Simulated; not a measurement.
Entries from a set of simulations; values are calculated unless marked as measured.

### Simulated STM of Co(0001)-(√3×√3)R30°-Te, hcp site

The cell holds 13 atoms: 12 Co and 1 Te. Its edges and angles: a = 4.347 Å, b = 4.347 Å, c = 25.376 Å, α = 90.0°, β = 90.0°, γ = 60.0°. Vacuum lies along c.

```yaml
method: plane-wave DFT, PBE-D3(BJ), built-in PAW; Tersoff-Hamann images (and 1 further level or step)
program: unnamed code
settings_of_one_run: cutoff 420 eV, 18×18×1 k-mesh, Fermi-Dirac occupations, smearing width 0.05 eV, collinear spin, surface Co(0001)-(√3×√3)R30°-Te, hcp site, biases (-0.05, -0.4, -1.2, 0.05, 0.4, 1.2) V, heights (3, 4.5) Å, PAW set soft 2, starting moments on Co, summing to 20.4 μB
cost: 4 runs, 8 min in all on 8 threads of Intel Xeon Platinum 8175M at 2.50GHz (Skylake/Cascade Lake), shared host (the runs of this entry)
notes: The run is spin-polarised, with a total moment of 19.42 μB a cell (absolute 21.51). The program’s warnings: moment headroom below auto, published levels not confirmed and xc potential rough in thin density. Windows of 0.1 eV or less hold few states of the mesh, so their images are sensitive to sampling. The in-plane cell was held at the value typed in, not relaxed. Spin-orbit coupling is left out, which matters for the bands of elements this heavy.
work_function: 4.49 eV
filled_states_sample_bias_minus_0p05_v_setpoint_the_mean_density_at_3_a: corrugation 0.48 Å, highest over Te
filled_states_sample_bias_minus_0p05_v_setpoint_the_mean_density_at_4p5_a: corrugation 0.17 Å, highest over Te
filled_states_sample_bias_minus_0p4_v_setpoint_the_mean_density_at_3_a: corrugation 0.35 Å, highest over Te
filled_states_sample_bias_minus_0p4_v_setpoint_the_mean_density_at_4p5_a: corrugation 0.13 Å, highest over Te
filled_states_sample_bias_minus_1p2_v_setpoint_the_mean_density_at_3_a: corrugation 0.42 Å, highest over Te
filled_states_sample_bias_minus_1p2_v_setpoint_the_mean_density_at_4p5_a: corrugation 0.16 Å, highest over Te
empty_states_sample_bias_plus_0p05_v_setpoint_the_mean_density_at_3_a: corrugation 0.39 Å, highest over Te
empty_states_sample_bias_plus_0p05_v_setpoint_the_mean_density_at_4p5_a: corrugation 0.12 Å, highest over Te
empty_states_sample_bias_plus_0p4_v_setpoint_the_mean_density_at_3_a: corrugation 0.55 Å, highest over Te
empty_states_sample_bias_plus_0p4_v_setpoint_the_mean_density_at_4p5_a: corrugation 0.21 Å, highest over Te
empty_states_sample_bias_plus_1p2_v_setpoint_the_mean_density_at_3_a: corrugation 0.39 Å, highest over Te
empty_states_sample_bias_plus_1p2_v_setpoint_the_mean_density_at_4p5_a: corrugation 0.13 Å, highest over Te
```

The bright spots lie over Te in the filled states and over Te in the empty states, with corrugations from 0.12 to 0.55 Å. Between 3 and 5 Å the density falls as exp(−2κz) with κ from 1.09 to 1.22 Å⁻¹, so the current drops by a factor of 8.8 to 11 per ångström.

[Logs are printed without paths, hosts, clocks, repeated set-up lines and the standing remarks that a program may print on its own settings, such as how far it seeks lower states.]

[Hosts, paths, dates, database ids (printed as entryN), source tags and the programs' standing remarks are cut or masked in the printed files.]
